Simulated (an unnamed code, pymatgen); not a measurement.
## An unknown phase: cell and symmetry from its lines

Radiation: neutrons of λ = 2.41 Å. One phase. Its formula is V2NiS3. Its calculated density is 4.72 g/cm³.

The pattern is calculated, not measured: kinematic powder neutron diffraction, constant wavelength, bound coherent scattering lengths of natural elements, Lorentz factor 1/(sin² θ cos θ), nuclear scattering alone (pymatgen; no thermal factor). In this Laue class inequivalent planes fall at the same angle; a line is named by one strong member, which may differ between radiations. Listed are lines of intensity 1 or more between 5° and 80°.

| 2θ (°) | I |
| --- | --- |
| 15.696 | 100.0 |
| 31.697 | 27.4 |
| 47.740 | 36.3 |
| 50.564 | 32.6 |
| 58.443 | 98.9 |
| 66.212 | 6.1 |
| 70.312 | 40.0 |

Q: What are the crystal system, the lattice parameters and the possible space groups?

The lines index on hexagonal axes, where 1/d² = 4(h² + hk + k²)/(3a²) + l²/c². Least squares over the listed lines gives 4/(3a²) = 0.112772 and 1/c² = 0.012841 Å⁻².

```
2θ (°)  1/d² obs  hkl  1/d² calc
15.696   0.01284  001    0.01284
31.697   0.05136  002    0.05136
47.740   0.11277  100    0.11277
50.564   0.12561  011    0.12561
58.443   0.16413  012    0.16414
66.212   0.20545  004    0.20545
70.312   0.22834  103    0.22834
```

Cell: a = 3.4385 Å, c = 8.8248 Å; volume 90.4 Å³.

In the true structure no condition holds for general hkl: the lattice is primitive. The space group sets no further condition on zones or rows. Absences alone leave P3, P-3, P312, P321, P3m1, P31m, P-31m, P-3m1, P6, P-6, P6/m, P622, P6mm, P-6m2, P-62m and P6/mmm; intensities must choose among them.

Z = ρV/(1.6605 M) = 4.72 × 90.4/(1.6605 × 256.77) = 1.00, so Z = 1.

The structure behind the pattern is V₂NiS₃ in P-3m1 (no. 164):

```csv
site,atom,x,y,z
1a,Ni,0,0,0
2d,V,2/3,1/3,0.3199
1b,S,0,0,1/2
2d,S,2/3,1/3,0.8385
```

A made-up structure: cell and coordinates come from a PBE relaxation of a made-up starting structure.

What the underlying runs cost (V2NiS3), all on 4 threads of Arm Neoverse V1, shared host:

| program | run | level | atoms | k-mesh | cutoff | wall time |
| --- | --- | --- | --- | --- | --- | --- |
| pymatgen | neutron powder pattern | – | – | – | – | 1.6 s |
| unnamed code | cell relaxation | PBE, spin-polarised | 6 | 8×8×3 | 420 eV | 57 s |

[Logs are printed without paths, hosts, clocks, repeated set-up lines and the standing remarks that a program may print on its own settings, such as how far it seeks lower states.]

[A formula made up here can match a known compound.]
